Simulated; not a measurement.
# SiC/ZrN: a contact from a semiconductor to a metal, part 5 of 5

Wanted: barrier heights, local density of states and T(E) for SiC/ZrN. The semiconductor is SiC zinc blende(111), undoped, with its far face capped by hydrogen, and the metal is ZrN rock salt(111), in direct contact. After relaxation the nearest pair at the metal is Zr–Si at 3.08 Å, at a slant. The common net has a side of 3.097 Å, which strains the semiconductor by +0.0 % and the metal by -4.8 %, against typed lattice constants near PBE's. The first steps treat the bulk crystals alone.

PBE DFT, plane waves, PAW files (the session's first sound run).

So far. Step 6 (The contact's transmission, atomic planes in the …): The semiconductor's channels close between -1.00 and +0.45 eV. In the worse lead the potential repeats within 41 meV, which the program flags as too much for a lead, so the metal lead, which has this step, is on the short side. At one or more of this run's solves the program warned of density in the dipole ramp over its bound, where dipole, forces and levels can be off.

### Step 7. A check of the settings: output.transmission.temperature = 600.0

This step: PBE DFT, plane waves, PAW files; ballistic transmission by layer matching between semi-infinite leads; changed: output.transmission.temperature = 600.0.

System of this step: SiC/ZrN. The cell holds 34 atoms: 10 C, 10 Si, 7 Zr, 6 N and 1 H. Its edges and angles: a = 3.097 Å, b = 3.097 Å, c = 57.568 Å, α = 90.0°, β = 90.0°, γ = 120.0°. Regions: left electrode, 14 atoms (7 C and 7 Si); barrier, 6 atoms (3 C and 3 Si); right electrode, 13 atoms (7 Zr and 6 N). Vacuum lies along c.

It is meant to test how the leads' temperature enters. Where the input is shown as a difference, that is against the step before, not the twin.

input.yaml reads:

```yaml
crystal:
  lattice:
    - [3.097, 0.0, 0.0]
    - [-1.5485, 2.6820806755, 0.0]
    - [0.0, 0.0, 57.5677487376]
  atoms:
    - { symbol: C, position: [0.66666667, 0.33333333, 0.1407037825] }
    - { symbol: Si, position: [0.0, 0.0, 0.151684051] }
    - { symbol: C, position: [0.0, 0.0, 0.1846289401] }
    - { symbol: Si, position: [0.33333333, 0.66666667, 0.1956092085] }
    - { symbol: C, position: [0.33333333, 0.66666667, 0.2285540976] }
    - { symbol: Si, position: [0.66666667, 0.33333333, 0.239534366] }
    - { symbol: C, position: [0.66666667, 0.33333333, 0.2724792551] }
    - { symbol: Si, position: [0.0, 0.0, 0.2834595235] }
    - { symbol: C, position: [0.0, 0.0, 0.3164044126] }
    - { symbol: Si, position: [0.33333333, 0.66666667, 0.327384681] }
    - { symbol: C, position: [0.33333333, 0.66666667, 0.3603295701] }
    - { symbol: Si, position: [0.66666667, 0.33333333, 0.3713098385] }
    - { symbol: C, position: [0.66666667, 0.33333333, 0.4042443971] }
    - { symbol: Si, position: [0.0, 0.0, 0.415223019] }
    - { symbol: C, position: [0.0, 0.0, 0.4481624278] }
    - { symbol: Si, position: [0.33333333, 0.66666667, 0.459143436] }
    - { symbol: C, position: [0.33333333, 0.66666667, 0.4921007889] }
    - { symbol: Si, position: [0.66666667, 0.33333333, 0.5030563992] }
    - { symbol: C, position: [0.66666667, 0.33333333, 0.5360259804] }
    - { symbol: Si, position: [0.0, 0.0, 0.5480166829] }
    - { symbol: Zr, position: [0.33333333, 0.66666667, 0.5916205317] }
    - { symbol: "N", position: [0.66666667, 0.33333333, 0.6154752222] }
    - { symbol: Zr, position: [0.0, 0.0, 0.6389140367] }
    - { symbol: "N", position: [0.33333333, 0.66666667, 0.6628630469] }
    - { symbol: Zr, position: [0.66666667, 0.33333333, 0.6868120571] }
    - { symbol: "N", position: [0.0, 0.0, 0.7107610673] }
    - { symbol: Zr, position: [0.33333333, 0.66666667, 0.7347100775] }
    - { symbol: "N", position: [0.66666667, 0.33333333, 0.7586590876] }
    - { symbol: Zr, position: [0.0, 0.0, 0.7826080978] }
    - { symbol: "N", position: [0.33333333, 0.66666667, 0.806557108] }
    - { symbol: Zr, position: [0.66666667, 0.33333333, 0.8305061182] }
    - { symbol: "N", position: [0.0, 0.0, 0.8544551284] }
    - { symbol: Zr, position: [0.33333333, 0.66666667, 0.8784041385] }
    - { symbol: H, position: [0.66666667, 0.33333333, 0.1215958615] }
kpoints:
  mp_grid: { grid: [12, 12, 1] }
scf:
  occupations: { method: fermi_dirac, width: 0.1 }
  max_iter: 150
hamiltonian:
  xc: pbe
efield:
  axis: 3
  dipole_correction: true
output:
  transmission:
    kmesh: [18, 18]
    e_range: [-2.5, 2.5]
    de: 0.05
    leads: [[5, 7], [26, 28]]
    temperature: 600.0
  dos: { projected: true, e_range: [-6, 5], de: 0.05 }
  write_potential: true
  write_density: true
  volumetric_format: npy
```

On the command line:

```
$ dft run input.yaml --threads 4 --pin off --max-ram 10240MiB --backend cpu --events-out ev --progress --plain --runs-dir out
```

Numbers of over 12 decimals in the logs are rounded to 6 here.

Output:

```text
[...]
Crystal: 34 atoms, lattice volume = 478.181 Å³
Basis set: ecut = 420 eV, 9313 PW (Γ)
Bands: 132, of which v1, the nominal top of the filled ones, is band 98 counted from 1 (97 counted from 0)
Symmetry: 6 space group operations
[...]
k-points: 19 of 144 (time reversal used)
[...]
SCF iter   1: F=—  HF=-40497.287757 eV  |F-HF|=—  |Δ(HF+E_count)|=         —  Δρ=9.99e-3  dr2=3.34e1  ethr=1.77e-3  p=-0.128 e·Å  D=-4.84e-2 V/Å  ΔV_dip=2.78 eV  dr2_dipole=3.39e0  V_vac-E_F(+/−)=5.36/2.65 eV  ⟨swp⟩=11.1  Hψ=14411  notcnv=0  defer=84
[...]
SCF iter  29: F=-40496.885482 eV  HF=-40496.885482 eV  |F-HF|=4.32e-8  |Δ(HF+E_count)|=   6.50e-7  Δρ=1.76e-6  dr2=3.94e-8  ethr=5.13e-11  p=-0.056 e·Å  D=-2.13e-2 V/Å  ΔV_dip=1.23 eV  dr2_dipole=2.16e-8  V_vac-E_F(+/−)=4.46/3.26 eV  ⟨swp⟩=19.5  Hψ=12884  notcnv=0
[...]
SCF 1 converged in 29 iterations: F = -40496.885482 eV  dr2 = 3.94e-8
[...]
transmission: 183 of 1813 steps passed
transmission: 364 of 1813 steps passed
[...]
transmission: 1813 of 1813 steps passed
[...]
Second SCF, for the conductance: iteration 1, dr2 6.940e-2 eV
Second SCF, for the conductance: iteration 2, dr2 8.734e-4 eV
Second SCF, for the conductance: iteration 3, dr2 1.233e-3 eV
Second SCF, for the conductance: iteration 4, dr2 4.249e-4 eV
Second SCF, for the conductance: iteration 5, dr2 4.774e-5 eV
Second SCF, for the conductance: iteration 6, dr2 3.071e-6 eV
Second SCF, for the conductance: iteration 7, dr2 3.228e-6 eV
Second SCF, for the conductance: iteration 8, dr2 7.172e-7 eV
Second SCF, for the conductance: iteration 9, dr2 2.441e-7 eV
Second SCF, for the conductance: iteration 10, dr2 5.255e-8 eV
transmission: 183 of 1813 steps passed
transmission: 364 of 1813 steps passed
[...]
transmission: 1813 of 1813 steps passed
SCF converged after 29 iterations
Free energy (F): -40496.885482 eV
[...]
Internal energy: -40496.679692 eV  (E = F + TS)
E sigma→0 (E₀):  -40496.782587 eV
Entropy (-TS):   -0.205790 eV (-6.053 meV/atom)
Fermi energy:    9.728423 eV
Dipole field:    D = -0.021166 V/Å  (p = -0.055934 e·Å, saw-weighted, corrected)
Work function:   Φ+ = 4.4546 eV (in doubt: plateau slope 1.8e-1 eV/Å)   Φ− = 3.2639 eV
[...]
--- Band table (eV; the first three rows and the last of 19) ---
  k-point 0: bands = [... 94 lower, 9.0195, 9.2290, 9.5900, 9.7775, 9.7775, 10.1250, 10.1250, 10.1983, ... 30 higher]
  k-point 1: bands = [... 94 lower, 9.0095, 9.2457, 9.4034, 9.7308, 9.9653, 9.9696, 10.2356, 10.2796, ... 30 higher]
  k-point 2: bands = [... 94 lower, 8.6128, 8.9280, 9.3288, 9.6114, 9.9046, 10.2841, 10.4464, 10.5110, ... 30 higher]
  k-point 18: bands = [... 94 lower, 9.5556, 9.7029, 10.7293, 10.7403, 10.7855, 10.8701, 10.9277, 11.0122, ... 30 higher]
--- Transmission ---
  basis      : 73 plane waves across, 49 finite elements along
  points     : 37, standing for a mesh of 18 x 18
  filling    : by a second SCF (10 iterations) under fermi_dirac of width 0.051704 eV on a mesh of 18 x 18 x 2, whose Fermi level is 9.749425 eV; it warned of vacuum_density_over_bound
[...]
filled         : 247.3 meV over the level at which it is neutral
    channels       : 0.000000e0 a spin
    conductance    : 6.3945e9 S/m² at 600 K; may be off by some 0.0 % by where its bands' edges are placed, 206.6 % from the k-mesh, 98.6 % from the distance to neutral
    slowest decay  : 0.1602 /Å at (0.5000, 0.0000)
[...]
filled         : 15.1 meV over the level at which it is neutral
    channels       : 1.166667e0 a spin
[...]
slowest decay  : 0.0124 /Å at (0.2778, 0.2778)
  junction   : crystal 0 to crystal 1, 19.48 to 42.12 Å
    transmission   : 0.000000e0 a spin
    conductance    : 1.4769e8 S/m² at 600 K (5.7045e7 on every other point, 1.4800e8 on every other energy)
    error estimate : 0.2 % from the energy spacing and 0.0 % from band edges of the leads and from resonances (wavevectors taken as independent; lower de), 230.5 % from the k-mesh, 99.6 % from the steps of its leads' Hamiltonians or their offsets (lay more layers), 97.5 % from the distance to neutral
    resistance     : 6.6927e3 Ω µm² beyond half of each lead's own
```

Elapsed: 8.6 min, on 4 threads of Arm Neoverse V2, shared host; peak memory 3.7 GiB.

Numbers from this step:

| Item | Value |
| --- | --- |
| free energy | -40496.8855 eV |
| Fermi energy | 9.728 eV |
| channels of the upper lead | 1.167 |
| potential step in the lower lead | 2.2 meV |
| ballistic conductance of the lower lead | 6.39e9 S/m² |
| potential step in the upper lead | 42.8 meV |
| ballistic conductance of the upper lead | 1.10e15 S/m² |
| junction conductance | 1.48e8 S/m² |
| error estimates by source, in the log's order | 0.2, 0, 230.5, 99.6, 97.5 % |
| resistance-area product beyond the leads | 6693 Ω um² |

One spin. Table of transmission, zone mean by energy, zero at the Fermi level of the second SCF:

| energy (eV) | transmission, zone mean |
| --- | --- |
| -2.400 | 0.0405 |
| -2.200 | 0.0496 |
| -2.050 | 0.106 |
| -2.000 | 0.104 |
| -1.800 | 0.0752 |
| -1.750 | 0.0990 |
| -1.600 | 0.0922 |
| -1.550 | 0.107 |
| -1.400 | 0.0792 |
| -1.200 | 0.0114 |
| -1.000 | 4.9e-4 |
| -0.800 | 0 |
| -0.600 | 0 |
| -0.400 | 0 |
| -0.200 | 0 |
| 0.000 | 0 |
| 0.200 | 0 |
| 0.400 | 1.9e-4 |
| 0.600 | 6.8e-4 |
| 0.800 | 0.00212 |
| 1.000 | 0.00410 |
| 1.200 | 0.00734 |
| 1.400 | 0.0113 |
| 1.600 | 0.0176 |
| 1.800 | 0.0282 |
| 2.000 | 0.0499 |
| 2.200 | 0.116 |
| 2.400 | 0.167 |

One spin. The open channels, zone mean by energy, zero at the Fermi level of the second SCF:

| energy (eV) | lower lead | upper lead |
| --- | --- | --- |
| -2.400 | 1.41 | 0.231 |
| -2.200 | 1.28 | 0.324 |
| -2.000 | 0.972 | 0.417 |
| -1.800 | 0.75 | 0.417 |
| -1.600 | 0.583 | 0.565 |
| -1.400 | 0.380 | 0.657 |
| -1.200 | 0.194 | 0.698 |
| -1.000 | 0.00926 | 0.790 |
| -0.800 | 0 | 0.957 |
| -0.600 | 0 | 1.03 |
| -0.400 | 0 | 1.05 |
| -0.200 | 0 | 1.09 |
| 0.000 | 0 | 1.17 |
| 0.200 | 0 | 1.35 |
| 0.400 | 0.00926 | 1.48 |
| 0.600 | 0.0278 | 1.52 |
| 0.800 | 0.0648 | 1.61 |
| 1.000 | 0.139 | 1.56 |
| 1.200 | 0.176 | 1.61 |
| 1.400 | 0.213 | 1.63 |
| 1.600 | 0.306 | 1.65 |
| 1.800 | 0.343 | 1.69 |
| 2.000 | 0.435 | 1.82 |
| 2.200 | 0.528 | 1.96 |
| 2.400 | 0.602 | 1.90 |

Projected DOS an atom over height of the atomic layer and energy from the Fermi level. Layers: H C Si C Si C Si C Si C Si C Si C Si C Si C Si C Si Zr N Zr N Zr N Zr N Zr N Zr N Zr; projections on atoms miss part of the total, and the computed bands can run out at the top of the range; a column is the mean of 3 neighbouring layers, the last of those left over.

Values in states/eV, 22 rows by 12 columns, each cell a mean:
```
0.25 0.25 0.34 0.29 0.34 0.25 0.36 0.85 0.63 0.94 0.52 0.94
0.27 0.30 0.34 0.28 0.34 0.25 0.27 0.93 0.71 1.18 0.70 0.74
0.21 0.26 0.35 0.29 0.33 0.30 0.35 0.98 0.60 1.07 0.65 1.74
0.17 0.14 0.15 0.15 0.16 0.15 0.19 0.85 0.51 0.81 0.55 1.42
0.12 0.14 0.16 0.12 0.16 0.13 0.15 0.87 0.52 0.88 0.49 1.26
0.04 0.09 0.10 0.09 0.10 0.09 0.10 0.69 0.44 0.67 0.50 1.55
0.03 0.08 0.08 0.06 0.08 0.07 0.08 0.66 0.41 0.63 0.43 1.06
0.01 0.05 0.07 0.06 0.06 0.03 0.05 0.58 0.31 0.48 0.42 0.76
0.00 0.01 0.02 0.02 0.02 0.02 0.13 0.57 0.29 0.44 0.30 0.66
0.00 0.00 0.00 0.00 0.01 0.02 0.11 0.59 0.24 0.44 0.26 1.75
0.00 0.00 0.00 0.00 0.00 0.01 0.05 0.36 0.24 0.30 0.16 1.66
0.02 0.02 0.00 0.01 0.01 0.03 0.08 0.40 0.22 0.31 0.17 1.18
0.14 0.17 0.12 0.21 0.12 0.23 0.25 0.36 0.14 0.20 0.18 0.87
0.21 0.37 0.27 0.40 0.24 0.36 0.43 0.36 0.10 0.15 0.16 0.48
0.31 0.61 0.42 0.60 0.42 0.52 0.43 0.29 0.09 0.09 0.09 0.16
0.34 0.65 0.41 0.58 0.44 0.62 0.37 0.12 0.09 0.08 0.06 0.07
0.34 0.62 0.47 0.62 0.46 0.63 0.40 0.11 0.20 0.15 0.14 0.06
0.33 0.65 0.51 0.62 0.50 0.65 0.44 0.29 0.49 0.34 0.43 0.19
0.31 0.58 0.43 0.53 0.43 0.53 0.44 0.59 0.84 0.68 0.81 0.38
0.31 0.42 0.34 0.43 0.38 0.42 0.38 1.13 1.69 1.34 1.64 0.60
0.38 0.35 0.35 0.40 0.31 0.40 0.37 1.06 1.18 0.99 1.36 0.49
0.38 0.31 0.31 0.34 0.30 0.37 0.30 0.72 0.72 0.62 0.84 0.32
```
Columns: height of the atomic layer (Å) from 7.94 to 50.6 (not evenly spaced); rows upwards: energy from the Fermi level (eV) from -6 to 5.

At one or more of this run's solves the program warned of density in the dipole ramp over its bound, where dipole, forces and levels can be off.

### Step 8. Results

| Property | Result |
| --- | --- |
| valence edge of the semiconductor lead against the Fermi level, 6 planes | -1.00 eV |
| conduction edge of the semiconductor lead against the Fermi level, 6 planes | +0.45 eV |
| valence edge of the semiconductor lead against the Fermi level, 10 planes | -1.00 eV |
| conduction edge of the semiconductor lead against the Fermi level, 10 planes | +0.45 eV |

In words: The metal's Fermi level lies in the gap of the semiconductor, 0.45 eV under the first conduction channel and 1.00 eV over the last valence one, as read in the lead, away from the contact; bands can bend on the way there. The edges are read from the typed mesh and energy grid, to 0.05 eV at best. Adding 4 atomic planes to the layer under the metal moves the conduction edge by +0.00 eV, about one grid step or less. The semiconductor is undoped and only a few nanometres thick, with its far face capped by hydrogen. A semilocal functional narrows gaps, and the two barriers add up to the gap, so their sum is too small. No spin-orbit coupling, phonons, disorder or image charges enter; the interfaces are ordered, one cell wide and lattice-matched by strain. Semilocal gaps are too small, which can bring a band edge of the barrier nearer to the Fermi level than it is.

[Logs are printed without paths, hosts, clocks, repeated set-up lines and the standing remarks that a program may print on its own settings, such as how far it seeks lower states.]

[Hosts, paths, dates, database ids (printed as entryN), source tags and the programs' standing remarks are cut or masked in the printed files.]
